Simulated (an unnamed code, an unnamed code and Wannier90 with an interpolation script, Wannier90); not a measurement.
Planning a run of the unnamed code on SnS2 (1T monolayer). The input:

```yaml
crystal:
  lattice:
    - [3.7045656134, 0.0, 0.0]
    - [-1.8522828067, 3.2082479312, 0.0]
    - [0.0, 0.0, 29.1]
  atoms:
    - { symbol: Sn, position: [0.0, 0.0, 0.5] }
    - { symbol: S, position: [0.3333333333, 0.6666666667, 0.5507364035] }
    - { symbol: S, position: [0.6666666667, 0.3333333333, 0.4492635965] }
  periodic: [true, true, false]
kpoints:
  mp_grid: { grid: [12, 12, 1] }
  band_path:
    path:
      - [0, 0, 0]
      - [0.5, 0, 0]
      - [0.3333333333333, 0.3333333333333, 0]
      - [0, 0, 0]
    npoints: 10
hamiltonian:
  xc: pbe
scf:
  occupations: { method: fermi_dirac, width: 0.02 }
  n_extra_bands: 169
output:
  eigenvalues: true
  forces: true
  stress: true
  fatbands: true
  write_density: true
  write_potential: true
  elf: true
  volumetric_format: npy
```

```sh
dft run input.yaml --threads 12 --pin off --max-ram 22118MiB --backend cpu --events-out ev --progress --plain --runs-dir out
```

**Question.** How long will it take on 12 threads of Arm Neoverse V2, shared host, and how much memory?

It took 21 s; on shared hardware allow 10 s to 42 s. Peak host memory was 3.2 GiB. The sizes that set the cost: 6793 plane waves a state, 19 irreducible k points and 6 SCF cycles.

[Paths, hosts, dates, memory and timing lines, banners, echoed tables and standing remarks are left out of the program output.]

[Logs are printed without paths, hosts, clocks, repeated set-up lines and the standing remarks that a program may print on its own settings, such as how far it seeks lower states.]

[Runs of the session that timed out or met a known fault of the program may be left out.]

[Hosts, paths, dates, database ids (printed as entryN), source tags and the programs' standing remarks are cut or masked in the printed files.]
